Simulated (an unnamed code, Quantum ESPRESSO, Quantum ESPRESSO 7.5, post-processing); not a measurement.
# 1T-SrI2, 1 layer in an electric field

How does 1T-SrI2, 1 layer respond to a gate-like field without added charge?

Program: Quantum ESPRESSO 7.5. Level of theory: plane-wave DFT, PBE, GBRV ultrasoft pseudopotentials (geometry and cross-check by the unnamed code with PAW datasets; geometry under PBE). Results are calculated unless marked as measured.

Most raw output is cut from this account.

**1. The starting structure**

The cell holds 3 atoms: 2 I and 1 Sr. Cell: a = 4.522 Å, b = 4.522 Å, c = 20.912 Å, α = 90.0°, β = 90.0°, γ = 120.0°. It derives from SrI2. Vacuum lies along c.

This sheet is a model structure: its symmetry is held, and its stability is not tested here.

**2. Geometry from the unnamed code**

The geometry comes first, from a plane-wave PAW code, so that the later runs on this slab share one structure.

input.yaml reads:

```yaml
crystal:
  lattice:
    - [4.522365, 0.0, 0.0]
    - [-2.2611825, 3.9164829752, 0.0]
    - [0.0, 0.0, 20.9123622117]
  atoms:
    - { symbol: I, position: [0.6666666667, 0.3333333333, 0.4064581473] }
    - { symbol: Sr, position: [0.0, 0.0, 0.5] }
    - { symbol: I, position: [0.3333333333, 0.6666666667, 0.5935418527] }
kpoints:
  mp_grid: { grid: [6, 6, 1] }
hamiltonian:
  xc: pbe
scf:
  occupations: { method: fermi_dirac, width: 0.05 }
  convergence: { dr2_threshold: 1.0e-08 }
efield:
  axis: 3
  dipole_correction: true
  ramp_position: 0.97
  ramp_width: 0.04
relax:
  f_tol: 0.01
  cell: { fix: [c, alpha, beta] }
output:
  write_potential: true
  write_density: true
  volumetric_format: npy
```

Run with:

```console
$ dft run input.yaml --threads 4 --pin off --max-ram 8192MiB --backend cpu --events-out ev --progress --plain --runs-dir out
```

Elapsed: 11 s, on 4 threads of Arm Neoverse V2, shared host; peak memory 0.68 GiB.

Relaxation path:

```tsv
step	energy less that of the first step (eV)	largest force component (eV/Å)	pressure (GPa)	volume (Å³)
1	0.0000	0.0142	0.43	370.39
2	-0.0589	0.0254	0.29	388.57
3	-0.0828	0.1999	-0.21	420.45
4	-0.0938	0.0797	0.04	429.52
5	-0.0977	0.0039	0.00	423.37
6*	-0.0988	0.0039	0.00	423.37
```

Relaxation steps marked * repeat the geometry before them on a plane-wave basis chosen anew for their cell, so energy and pressure can jump there.

```tsv
cell as run	before	after	change
a (Å)	4.522	4.835	+6.9 %
b (Å)	4.522	4.835	+6.9 %
```

The atoms that moved most (Å, along periodic axes as changes of fractional coordinates times the final cell, across vacuum about the mean position):

```tsv
atom	dx	dy	dz	length
I3	0.000	0.000	-0.168	0.168
I1	0.000	0.000	0.168	0.168
```

Final coordinates:

```xyz
3
Lattice="4.8350 0.0000 0.0000 -2.4175 4.1872 0.0000 0.0000 0.0000 20.9124" Properties=species:S:1:pos:R:3
I     2.4175    1.3957    8.6679
Sr    0.0000    0.0000   10.4562
I     0.0000    2.7915   12.2445
```

Read from the output:

* free energy: -18575.2201 eV
* Fermi energy: -1.396 eV
* gap by band count: 4.351 eV
* symmetry operations: 6
* dipole along the normal: -3.30e-6 e·Å
* vacuum level at the upper face over a Fermi level inside the gap: 4.699 eV
* vacuum level at the lower face over a Fermi level inside the gap: 4.699 eV

**3. SCF with pw.x: no field**

The zero-field run is the reference. tefield and dipfield are on already, so that all runs share k-points and boundary.

Level of this step: plane-wave DFT, PBE, GBRV ultrasoft pseudopotentials (Quantum ESPRESSO 7.5).

f0.in reads:

```
&control
  prefix = 'f0'
  outdir = './out'
  pseudo_dir = './pseudo'
  calculation = 'scf'
  tprnfor = .true.
  tefield = .true.
  dipfield = .true.
/
&system
  ibrav = 0
  nat = 3
  ntyp = 2
  ecutwfc = 40
  ecutrho = 200
  occupations = 'smearing'
  smearing = 'fd'
  degauss = 0.004
  edir = 3
  emaxpos = 0.97
  eopreg = 0.04
  eamp = 0.0
/
&electrons
  conv_thr = 1e-09
  mixing_beta = 0.4
  electron_maxstep = 120
  mixing_mode = 'plain'
/
ATOMIC_SPECIES
  I   126.9045  i_pbe_v1.uspp.F.UPF
  Sr  87.6200  sr_pbe_v1.uspp.F.UPF
CELL_PARAMETERS angstrom
  4.83498681517609 -0.00000000000000 0.00000000000000
  -2.41749340758804 4.18722140890531 -0.00000000000000
  0.00000000000000 0.00000000000000 20.91236221170000
ATOMIC_POSITIONS crystal
  I   0.666666666667 0.333333333333 0.414486425974
  Sr  0.000000000000 0.000000000000 0.500000029261
  I   0.333333333333 0.666666666667 0.585513544764
K_POINTS automatic
  6 6 1 0 0 0
```

Run with:

```console
$ OMP_NUM_THREADS=1 mpirun -n 4 pw.x -nk 2 -in f0.in > f0.out
```

This step gave:

```
free energy                          : -2746.0145 eV
Fermi energy                         : -1.810 eV
dipole along the normal              : 0 e·Å
valence top, on the run's zero       : -3.979 eV
conduction bottom, on the run's zero : 0.3698 eV
gap by band count                    : 4.349 eV
```

By routine:

```tsv
routine	calls
PWSCF	1
electrons	1
c_bands	12
cegterg	120
h_psi	560
fftw	12664
vloc_psi	560
sum_band	12
newd	12
calbec	720
init_run	1
add_vuspsi	560
s_psi	560
h_psi:calbec	560
```

The run needed 11 iterations to bring the estimated error under 1e-09 Ry.

**4. Electrostatic potential**

plot_num = 11 writes the bare and Hartree potential. It leaves out exchange and correlation, which fade slowly, so it flattens close to the surface.

f0.pot.in reads:

```
&inputpp
  prefix = 'f0'
  outdir = './out'
  filplot = 'f0.pot.dat'
  plot_num = 11
/
```

Run with:

```console
$ OMP_NUM_THREADS=1 mpirun -n 4 pp.x -in f0.pot.in > f0.pot.out
```

This step gave:

```
slope of the potential above                                          : 1.66e-5 eV/Å
upper vacuum line continued to the top atoms, over the valence top    : 6.902 eV
slope of the potential below                                          : -1.23e-5 eV/Å
lower vacuum line continued to the bottom atoms, over the valence top : 6.903 eV
vacuum level at the upper face over the valence top of the mesh       : 6.903 eV
vacuum level at the lower face over the valence top of the mesh       : 6.903 eV
```

The vacuum is flat to 0.1 meV/Å, so its level is well defined. Inside the slab the curve depends on the local part of the pseudopotentials; only the vacuum level has a meaning of its own.

**5. Band structure: no field**

The density is frozen and the levels are solved along a path.

f0.bands.in is the input of step 3 with these lines changed:

```diff
@@ -1,7 +1,6 @@
 &control
-  prefix = 'f0'
+  prefix = 'f0.bands'
   outdir = './out'
   pseudo_dir = './pseudo'
-  calculation = 'scf'
-  tprnfor = .true.
+  calculation = 'bands'
   tefield = .true.
@@ -22,8 +21,9 @@
   eamp = 0.0
+  nbnd = 18
 /
 &electrons
-  conv_thr = 1e-09
+  conv_thr = 1e-07
   mixing_beta = 0.4
   electron_maxstep = 120
-  mixing_mode = 'plain'
+  mixing_mode = 'local-TF'
 /
@@ -40,3 +40,7 @@
   I   0.333333333333 0.666666666667 0.585513544764
-K_POINTS automatic
-  6 6 1 0 0 0
+K_POINTS crystal_b
+4
+  0.0000000000 0.0000000000 0.0000000000 14
+  0.5000000000 0.0000000000 0.0000000000 14
+  0.3333333333 0.3333333333 0.0000000000 14
+  0.0000000000 0.0000000000 0.0000000000 1
```

Run with:

```console
$ cp -r out/f0.save out/f0.bands.save
$ cp out/f0.xml out/f0.bands.xml
$ OMP_NUM_THREADS=1 mpirun -n 4 pw.x -nk 4 -in f0.bands.in > f0.bands.out
```

Read from the output:

* conduction bottom, on the run's zero: 0.3699 eV

Band numbers count within the set of bands kept for display. The electronic bands at the labelled points (eV, zero at the highest filled level of the SCF mesh; v1 is the highest filled band, c1 the lowest empty one):

```tsv
point	v4	v3	v2	v1	c1	c2	c3	c4
Γ	-0.63	-0.10	0.00	0.00	4.53	5.16	5.16	5.59
halfway	-0.60	-0.60	-0.22	-0.04	4.64	5.66	5.76	5.77
M	-0.55	-0.45	-0.44	-0.38	4.35	5.93	6.13	6.48
halfway	-0.74	-0.58	-0.41	-0.40	4.75	5.89	5.93	6.69
K	-1.09	-0.57	-0.43	-0.43	5.42	5.62	5.62	6.84
halfway	-0.67	-0.64	-0.32	-0.06	4.97	5.19	5.83	6.05
Γ	-0.63	-0.10	0.00	0.00	4.53	5.16	5.16	5.59
```

Along this path the valence top lies at Γ and the conduction bottom at M.

**6. Ground state: field 0.1 V/Å**

eamp is the field in Hartree atomic units (1 a.u. = 51.42 V/Å). With dipfield on, it is the field in the vacuum beside an isolated sheet. The run starts from the density of the one before.

f1.in is the input of step 3 with these lines changed:

```diff
@@ -1,3 +1,3 @@
 &control
-  prefix = 'f0'
+  prefix = 'f1'
   outdir = './out'
@@ -21,3 +21,3 @@
   eopreg = 0.04
-  eamp = 0.0
+  eamp = 0.00194469
 /
@@ -28,2 +28,3 @@
   mixing_mode = 'plain'
+  startingpot = 'file'
 /
```

Run with:

```console
$ cp -r out/f0.save out/f1.save
$ OMP_NUM_THREADS=1 mpirun -n 4 pw.x -nk 2 -in f1.in > f1.out
```

This step gave:

```
free energy                          : -2746.0173 eV
Fermi energy                         : -1.777 eV
dipole along the normal              : 0.05519 e·Å
valence top, on the run's zero       : -3.961 eV
conduction bottom, on the run's zero : 0.3850 eV
gap by band count                    : 4.346 eV
```

The dipole goes from 0.0000 to 0.0552 e Å, 0.5519 e Å per V/Å.

**7. Potential by pp.x**

f1.pot.in reads:

```
&inputpp
  prefix = 'f1'
  outdir = './out'
  filplot = 'f1.pot.dat'
  plot_num = 11
/
```

Run with:

```console
$ OMP_NUM_THREADS=1 mpirun -n 4 pp.x -in f1.pot.in > f1.pot.out
```

Read from the output:

* slope of the potential above: 0.1000 eV/Å
* upper vacuum line continued to the top atoms, over the valence top: 6.833 eV
* slope of the potential below: 0.09998 eV/Å
* lower vacuum line continued to the bottom atoms, over the valence top: 6.969 eV

The slope in the vacuum is 0.100 eV/Å for an applied 0.10 V/Å, as it should be.

**8. SCF with pw.x: field 0.2 V/Å**

f2.in is the input of step 6 with these lines changed:

```diff
@@ -1,3 +1,3 @@
 &control
-  prefix = 'f1'
+  prefix = 'f2'
   outdir = './out'
@@ -21,3 +21,3 @@
   eopreg = 0.04
-  eamp = 0.00194469
+  eamp = 0.00388938
 /
```

Run with:

```console
$ cp -r out/f0.save out/f2.save
$ OMP_NUM_THREADS=1 mpirun -n 4 pw.x -nk 2 -in f2.in > f2.out
```

Numbers from this step:

```
free energy                          : -2746.0255 eV
Fermi energy                         : -1.749 eV
dipole along the normal              : 0.1104 e·Å
valence top, on the run's zero       : -3.940 eV
conduction bottom, on the run's zero : 0.3986 eV
gap by band count                    : 4.339 eV
```

The dipole goes from 0.0000 to 0.1104 e Å, 0.5521 e Å per V/Å.

**9. Electrostatic potential**

f2.pot.in reads:

```
&inputpp
  prefix = 'f2'
  outdir = './out'
  filplot = 'f2.pot.dat'
  plot_num = 11
/
```

Run with:

```console
$ OMP_NUM_THREADS=1 mpirun -n 4 pp.x -in f2.pot.in > f2.pot.out
```

This step gave:

- slope of the potential above: 0.2000 eV/Å
- upper vacuum line continued to the top atoms, over the valence top: 6.761 eV
- slope of the potential below: 0.2000 eV/Å
- lower vacuum line continued to the bottom atoms, over the valence top: 7.032 eV

The slope in the vacuum is 0.200 eV/Å for an applied 0.20 V/Å, as it should be.

**10. Band structure: field 0.2 V/Å**

f2.bands.in is the input of step 5 with these lines changed:

```diff
@@ -1,3 +1,3 @@
 &control
-  prefix = 'f0.bands'
+  prefix = 'f2.bands'
   outdir = './out'
@@ -20,3 +20,3 @@
   eopreg = 0.04
-  eamp = 0.0
+  eamp = 0.00388938
   nbnd = 18
```

Run with:

```console
$ cp -r out/f2.save out/f2.bands.save
$ cp out/f2.xml out/f2.bands.xml
$ OMP_NUM_THREADS=1 mpirun -n 4 pw.x -nk 4 -in f2.bands.in > f2.bands.out
```

Numbers from this step:

| Property | Result |
| --- | --- |
| conduction bottom, on the run's zero | 0.3985 eV |

Band numbers count within the set of bands kept for display. The electronic bands at the labelled points (eV, zero at the highest filled level of the SCF mesh; v1 is the highest filled band, c1 the lowest empty one):

```tsv
point	v4	v3	v2	v1	c1	c2	c3	c4
Γ	-0.65	-0.11	0.00	0.00	4.50	5.15	5.15	5.43
halfway	-0.63	-0.59	-0.21	-0.04	4.63	5.57	5.75	5.75
M	-0.60	-0.48	-0.41	-0.35	4.34	5.91	6.11	6.47
halfway	-0.78	-0.56	-0.47	-0.35	4.74	5.88	5.91	6.64
K	-1.05	-0.57	-0.50	-0.37	5.41	5.60	5.61	6.78
halfway	-0.69	-0.63	-0.32	-0.06	4.96	5.18	5.74	6.05
Γ	-0.65	-0.11	0.00	0.00	4.50	5.15	5.15	5.43
```

Upper empty bands that drop with the field can be states of the vacuum, held by the sawtooth; they depend on the cell's width.

Along this path the valence top lies at Γ and the conduction bottom at M.

**11. Self-consistent run: field 0.4 V/Å**

f3.in is the input of step 8 with these lines changed:

```diff
@@ -1,3 +1,3 @@
 &control
-  prefix = 'f2'
+  prefix = 'f3'
   outdir = './out'
@@ -21,3 +21,3 @@
   eopreg = 0.04
-  eamp = 0.00388938
+  eamp = 0.00777876
 /
```

Run with:

```console
$ cp -r out/f0.save out/f3.save
$ OMP_NUM_THREADS=1 mpirun -n 4 pw.x -nk 2 -in f3.in > f3.out
```

This step gave:

- free energy: -2746.0587 eV
- Fermi energy: -1.876 eV
- dipole along the normal: 0.2209 e·Å
- valence top, on the run's zero: -3.889 eV
- conduction bottom, on the run's zero: 0.4207 eV
- gap by band count: 4.310 eV

The dipole goes from 0.0000 to 0.2209 e Å, 0.5523 e Å per V/Å.

**12. Electrostatic potential**

f3.pot.in reads:

```
&inputpp
  prefix = 'f3'
  outdir = './out'
  filplot = 'f3.pot.dat'
  plot_num = 11
/
```

Run with:

```console
$ OMP_NUM_THREADS=1 mpirun -n 4 pp.x -in f3.pot.in > f3.pot.out
```

Read from the output:

- slope of the potential above: 0.4000 eV/Å
- upper vacuum line continued to the top atoms, over the valence top: 6.608 eV
- slope of the potential below: 0.4000 eV/Å
- lower vacuum line continued to the bottom atoms, over the valence top: 7.152 eV

The slope in the vacuum is 0.400 eV/Å for an applied 0.40 V/Å, as it should be.

Each curve counts from the valence top of its own run.

The potential energy (potential at 0 V/Å) oscillates, so the rows of the table below give means over windows of 1 Å about each position, cut where the curve ends. Its maxima inside the range that stand out by 2 % of the span (Å: eV): 9.6: -0.0498, 11.3: -0.0498. Its minima: 8.7: -6.22, 10.5: -8.35, 12.2: -6.22.

The runs together. Table of potential energy by z; means over each step:

```tsv
z (Å)	potential at 0 V/Å (eV)	potential at 0.1 V/Å (eV)	potential at 0.2 V/Å (eV)	potential at 0.4 V/Å (eV)
0	6.90	6.22	5.52	4.14
1	6.90	6.20	5.50	4.08
2	6.90	6.30	5.70	4.49
3	6.90	6.40	5.90	4.88
4	6.90	6.50	6.10	5.28
5	6.90	6.60	6.30	5.68
6	6.88	6.68	6.47	6.06
7	6.48	6.36	6.25	6.01
8	0.686	0.628	0.566	0.431
9	-4.09	-4.13	-4.17	-4.27
10	-3.90	-3.91	-3.93	-3.98
11	-3.23	-3.21	-3.20	-3.19
12	-4.48	-4.44	-4.41	-4.36
13	1.61	1.67	1.72	1.82
14	6.58	6.69	6.80	7.02
15	6.89	7.09	7.30	7.70
16	6.90	7.21	7.51	8.11
17	6.90	7.31	7.71	8.51
18	6.90	7.41	7.91	8.91
19	6.90	7.51	8.11	9.31
20	6.90	7.56	8.21	9.51
```

**13. Bands along a path: field 0.4 V/Å**

f3.bands.in is the input of step 10 with these lines changed:

```diff
@@ -1,3 +1,3 @@
 &control
-  prefix = 'f2.bands'
+  prefix = 'f3.bands'
   outdir = './out'
@@ -20,3 +20,3 @@
   eopreg = 0.04
-  eamp = 0.00388938
+  eamp = 0.00777876
   nbnd = 18
```

Run with:

```console
$ cp -r out/f3.save out/f3.bands.save
$ cp out/f3.xml out/f3.bands.xml
$ OMP_NUM_THREADS=1 mpirun -n 4 pw.x -nk 4 -in f3.bands.in > f3.bands.out
```

Read from the output:

```
conduction bottom, on the run's zero : 0.4206 eV
gap by band count                    : 4.309 eV
```

Band numbers count within the set of bands kept for display. Electronic bands along the path, in eV, zero at the highest filled level of the SCF mesh; v1 is the highest filled band, c1 the lowest empty one:

```tsv
point	v4	v3	v2	v1	c1	c2	c3	c4
Γ	-0.70	-0.12	0.00	0.00	4.37	4.66	5.13	5.13
halfway	-0.69	-0.58	-0.20	-0.05	4.59	5.06	5.59	5.72
M	-0.70	-0.55	-0.37	-0.31	4.31	5.86	6.04	6.45
halfway	-0.87	-0.53	-0.52	-0.31	4.71	5.84	5.88	6.53
K	-1.04	-0.57	-0.56	-0.33	5.37	5.57	5.58	6.67
halfway	-0.76	-0.62	-0.30	-0.07	4.92	5.15	5.24	5.75
Γ	-0.70	-0.12	0.00	0.00	4.37	4.66	5.13	5.13
```

Upper empty bands that drop with the field can be states of the vacuum, held by the sawtooth; they depend on the cell's width.

Along this path the valence top lies at Γ and the conduction bottom at M.

**14. Density by pp.x**

The density shows how far the electrons spill into the vacuum.

f0.rho.in reads:

```
&inputpp
  prefix = 'f0'
  outdir = './out'
  filplot = 'f0.rho.dat'
  plot_num = 0
/
```

Run with:

```console
$ OMP_NUM_THREADS=1 mpirun -n 4 pp.x -in f0.rho.in > f0.rho.out
```

Numbers from this step:

- electrons by integration: 24.00 e

Mean over planes. Table of valence density, planar mean by z:

```tsv
z (Å)	valence density, planar mean (e/Å³)
4.5	8.7e-6
5.0	3.8e-5
5.5	1.7e-4
6.0	7.5e-4
6.5	0.00328
7.0	0.0145
7.5	0.0577
8.0	0.143
8.5	0.178
9.0	0.177
9.5	0.184
10.0	0.302
10.5	0.309
11.0	0.273
11.5	0.183
12.0	0.180
12.5	0.168
13.0	0.131
13.5	0.0459
14.0	0.0112
14.5	0.00255
15.0	5.7e-4
15.5	1.3e-4
16.0	2.9e-5
```

Valence density in the ca plane at fractional y = 0.000, with atoms of Sr within 0.2 Å of it. It is the smooth field of the valence electrons, not physical close to the nuclei.

Ten steps, logarithmic in the rise over the least value, from '0' (-0.3 e/Å³) to '9' (2.5 e/Å³), each cell a mean:
```
55555555555555555555567999976555555555555555
55555555555555555555556899865555555555555555
55555555555555555555555677665555555555555555
55555555555555555555555555555555555555555555
55555555555555555556655555555665555555555555
55555555555555555566665555556666555555555555
55555555555555555566665555556666555555555555
55555555555555555556665555556665555555555555
55555555555555555555555555555555555555555555
55555555555555555555555666655555555555555555
55555555555555555555556788765555555555555555
55555555555555555555557999976555555555555555
55555555555555555555568930986555555555555555
```
Columns run along c (16.0 Å, from fractional 0.07 to 0.84 of the cell), rows up along a (4.8 Å). Atoms in or near the plane, at fractional coordinates: Sr at (0.50, 0.00).

The density integrates to 24.000 electrons, as the 24 of the input ask.

**15. Density by pp.x**

f2.rho.in reads:

```
&inputpp
  prefix = 'f2'
  outdir = './out'
  filplot = 'f2.rho.dat'
  plot_num = 0
/
```

Run with:

```console
$ OMP_NUM_THREADS=1 mpirun -n 4 pp.x -in f2.rho.in > f2.rho.out
```

**16. Charge moved by a field of 0.2 V/Å**

This step gave:

```
largest charge moved across a plane : 9.41e-4 e/Å²
dipole step                         : -0.9869 eV
```

The planar mean by z:

z (Å), planar mean (e/Å³) and a bar from the least value:
```
        2    0.00000 ################
        3    0.00000 ################
        4    0.00000 ################
        5    0.00001 #################
        6    0.00007 ###################
        7    0.00041 ##############################
        8    0.00039 #############################
        9   -0.00003 ###############
       10   -0.00020 ##########
       11    0.00023 ########################
       12    0.00000 ################
       13   -0.00048 
       14   -0.00035 ####
       15   -0.00005 ###############
       16   -0.00001 ################
       17    0.00000 ################
       18    0.00000 ################
```

Table of running integral, electrons below z by z:

```tsv
z (Å)	running integral, electrons below z (e/Å²)
3	3.7e-8
4	3.8e-7
5	3.9e-6
6	3.7e-5
7	2.6e-4
8	8.0e-4
9	9.4e-4
10	7.7e-4
11	8.2e-4
12	9.4e-4
13	7.0e-4
14	1.7e-4
15	2.0e-5
16	1.8e-6
17	1.5e-7
18	1.2e-8
```

(Part 1 of 2 ends here.)

[Logs are printed without paths, hosts, clocks, repeated set-up lines and the standing remarks that a program may print on its own settings, such as how far it seeks lower states.]

[Hosts, paths, dates, database ids (printed as entryN), source tags and the programs' standing remarks are cut or masked in the printed files.]

[Maps of the electrostatic potential energy from the unnamed code leave out the sawtooth potential of an applied field or a dipole correction, so their vacuum need not be flat; planar profiles and work functions include it.]
